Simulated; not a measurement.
# Simulated STM of 2 layers of NaCl on Au(100), part 2 of 2

Wanted: filled- and empty-state images of 2 layers of NaCl on Au(100).

Plane-wave DFT, PBE-D3(BJ), built-in PAW (the session's first sound run).

So far, work function, upper face (eV): step 2 (relaxing the slab) 4.23.

### Step 3. Band densities for the images (continued)

Band density in the ca plane at fractional y = 0.000, with atoms of Au and Na and Cl within 0.2 Å of it.

Values in Å⁻³, 6 rows by 16 columns, each cell a mean:
```
0.08 0.06 0.01 0.01 0.03 0.06 0.02 0.00 0.00 0.00 0.00 0.00 0.00 0.00 0.00 0.00
0.02 0.02 0.02 0.03 0.01 0.02 0.01 0.00 0.00 0.00 0.00 0.00 0.00 0.00 0.00 0.00
0.01 0.01 0.09 0.09 0.01 0.01 0.01 0.00 0.00 0.00 0.00 0.00 0.00 0.00 0.00 0.00
0.01 0.01 0.07 0.07 0.01 0.01 0.01 0.00 0.00 0.00 0.00 0.00 0.00 0.00 0.00 0.00
0.03 0.02 0.02 0.02 0.02 0.03 0.01 0.00 0.00 0.00 0.00 0.00 0.00 0.00 0.00 0.00
0.10 0.07 0.01 0.01 0.05 0.09 0.03 0.00 0.00 0.00 0.00 0.00 0.00 0.00 0.00 0.00
```
Columns run along c (16.0 Å, from fractional 0.35 to 0.91 of the cell), rows up along a (4.0 Å). Atoms in or near the plane, at fractional coordinates: Au at (0.37, 0.00), Au at (0.44, 0.50), Au at (0.52, 0.00), Na at (0.63, 0.00), Cl at (0.73, 0.00).

By hand: a state at energy E under a flat barrier decays with κ = 0.512 √(barrier in eV) Å⁻¹. For the window at +0.2 V the mean barrier is 4.19 − (+0.10) = 4.09 eV, so κ = 1.04 Å⁻¹ for states at the zone centre; the fit gives 1.04 Å⁻¹. The two agree.

Over the biases and setpoints the corrugation runs from 0.098 to 0.57 Å.

### Step 4. Varying the input

A run with a changed input: it repeats the earlier run that gave the images with kpoints.mp_grid.grid from [16, 16, 1] to [4, 4, 1]; its output block differs too.

File input.yaml:

```yaml
crystal:
  lattice:
    - [3.98808225, 0.0, 0.0]
    - [0.0, 3.98808225, 0.0]
    - [0.0, 0.0, 28.54]
  atoms:
    - { symbol: Au, position: [0.0, 0.5, 0.2978276104] }
    - { symbol: Au, position: [0.5, 0.0, 0.2978276104] }
    - { symbol: Au, position: [0.0, 0.0, 0.3693062369] }
    - { symbol: Au, position: [0.5, 0.5, 0.3693062369] }
    - { symbol: Au, position: [0.0, 0.5, 0.4448597857] }
    - { symbol: Au, position: [0.5, 0.0, 0.4448597857] }
    - { symbol: Au, position: [0.0, 0.0, 0.5188966253] }
    - { symbol: Au, position: [0.5, 0.5, 0.52219187] }
    - { symbol: Cl, position: [0.5, 0.5, 0.6263373643] }
    - { symbol: Na, position: [0.0, 0.0, 0.6270902952] }
    - { symbol: Cl, position: [0.0, 0.0, 0.7258998627] }
    - { symbol: Na, position: [0.5, 0.5, 0.7223680235] }
kpoints:
  mp_grid: { grid: [4, 4, 1] }
hamiltonian:
  xc: pbe
  dispersion: d3bj
scf:
  occupations: { method: fermi_dirac, width: 0.05 }
  convergence: { dr2_threshold: 1.0e-09 }
  n_extra_bands: 25
efield:
  axis: 3
  dipole_correction: true
  ramp_position: 0.97
  ramp_width: 0.06
output:
  band_densities: [{ e_range: [-0.7, 0] }, { e_range: [0, 0.7] }]
  write_potential: true
  write_density: true
  volumetric_format: npy
```

Run with:

```sh
dft run input.yaml --threads 4 --pin off --max-ram 6144MiB --backend cpu --events-out ev --progress --plain --runs-dir out
```

Wall time 12 s (4 threads of Arm Neoverse V1, shared host); peak memory 1.3 GiB.

```
                                      quantity  this run  earlier run  difference
                work function, upper face (eV)     3.941        4.193       -0.25
                work function, lower face (eV)     4.874        5.107       -0.23
                 dipole along the normal (e·Å)   0.08207      0.08026      0.0018
                decay constant at -0.7 V (Å⁻¹)     1.051        1.051     -4.1e-5
corrugation at -0.7 V, setpoint from 2.5 Å (Å)    0.3085       0.3931      -0.085
                decay constant at +0.7 V (Å⁻¹)     1.044        1.034       0.010
corrugation at +0.7 V, setpoint from 2.5 Å (Å)    0.7139       0.5513        0.16
```

What moves beyond 0.01 in its unit (for the dipole 0.5 % and 5e-5 e·Å, for corrugations under 0.1 Å a tenth of their size): work function, upper face (-0.253 eV), work function, lower face (-0.232 eV), corrugation at +0.7 V, setpoint from 2.5 Å (+0.163 Å), corrugation at -0.7 V, setpoint from 2.5 Å (-0.0846 Å) and dipole along the normal (+0.0018 e·Å), among others.

The change shows in the results, which are not taken further.

### Step 5. Varying the input

Another changed input: it repeats the earlier run that gave the images with basis.ecutwfc to 200 eV; its output block differs too.

input.yaml: that of step 4 with these lines changed.

```diff
@@ -19,3 +19,3 @@
 kpoints:
-  mp_grid: { grid: [4, 4, 1] }
+  mp_grid: { grid: [16, 16, 1] }
 hamiltonian:
@@ -37 +37,3 @@
   volumetric_format: npy
+basis:
+  ecutwfc: "200 eV"
```

Run time: 43 s. Hardware: 4 threads; peak memory 1.2 GiB.

```
                                      quantity  this run  earlier run  difference
                work function, upper face (eV)     4.534        4.193        0.34
                work function, lower face (eV)     5.350        5.107        0.24
                 dipole along the normal (e·Å)   0.07149      0.08026     -0.0088
                decay constant at -0.7 V (Å⁻¹)     1.026        1.051      -0.025
corrugation at -0.7 V, setpoint from 2.5 Å (Å)    0.4015       0.3931      0.0084
                decay constant at +0.7 V (Å⁻¹)     1.004        1.034      -0.030
corrugation at +0.7 V, setpoint from 2.5 Å (Å)    0.5122       0.5513      -0.039
```

What moves beyond 0.01 in its unit (for the dipole 0.5 % and 5e-5 e·Å, for corrugations under 0.1 Å a tenth of their size): work function, upper face (+0.34 eV), work function, lower face (+0.243 eV), dipole along the normal (-0.00878 e·Å), corrugation at +0.7 V, setpoint from 2.5 Å (-0.0391 Å) and decay constant at +0.7 V (-0.0302 Å⁻¹), among others.

With this change the program also warns of density in the ramp of the sawtooth; these numbers are not the system's.

### Step 6. Summary of results

| Quantity | Value |
| --- | --- |
| work function | 4.19 eV |
| filled states, sample bias -0.2 V, setpoint the mean density at 2.5 Å | corrugation 0.41 Å, highest over Cl |
| filled states, sample bias -0.2 V, setpoint the mean density at 4 Å | corrugation 0.15 Å, highest over Cl |
| filled states, sample bias -0.7 V, setpoint the mean density at 2.5 Å | corrugation 0.39 Å, highest over Cl |
| filled states, sample bias -0.7 V, setpoint the mean density at 4 Å | corrugation 0.14 Å, highest over Cl |
| filled states, sample bias -1.5 V, setpoint the mean density at 2.5 Å | corrugation 0.57 Å, highest over Cl |
| filled states, sample bias -1.5 V, setpoint the mean density at 4 Å | corrugation 0.20 Å, highest over Cl |
| empty states, sample bias +0.2 V, setpoint the mean density at 2.5 Å | corrugation 0.53 Å, highest over Cl |
| empty states, sample bias +0.2 V, setpoint the mean density at 4 Å | corrugation 0.21 Å, highest over Cl |
| empty states, sample bias +0.7 V, setpoint the mean density at 2.5 Å | corrugation 0.55 Å, highest over Cl |
| empty states, sample bias +0.7 V, setpoint the mean density at 4 Å | corrugation 0.24 Å, highest over Cl |
| empty states, sample bias +1.5 V, setpoint the mean density at 2.5 Å | corrugation 0.28 Å, highest over Cl |
| empty states, sample bias +1.5 V, setpoint the mean density at 4 Å | corrugation 0.098 Å, highest over Cl |

In words: The bright spots lie over Cl in the filled states and over Cl in the empty states, with corrugations from 0.098 to 0.57 Å. Between 3 and 5 Å the density falls as exp(−2κz) with κ from 0.87 to 1.08 Å⁻¹, so the current drops by a factor of 5.7 to 8.7 per ångström. The Tersoff-Hamann model takes an s-wave tip and leaves out forces between tip and sample. Images nearer than 3 Å are at the edge of what it can describe. The metal is strained in the plane to fit the layer, and one registry was run. Spin-orbit coupling is left out, which matters for the bands of elements this heavy.

[Logs are printed without paths, hosts, clocks, repeated set-up lines and the standing remarks that a program may print on its own settings, such as how far it seeks lower states.]

[Hosts, paths, dates, database ids (printed as entryN), source tags and the programs' standing remarks are cut or masked in the printed files.]
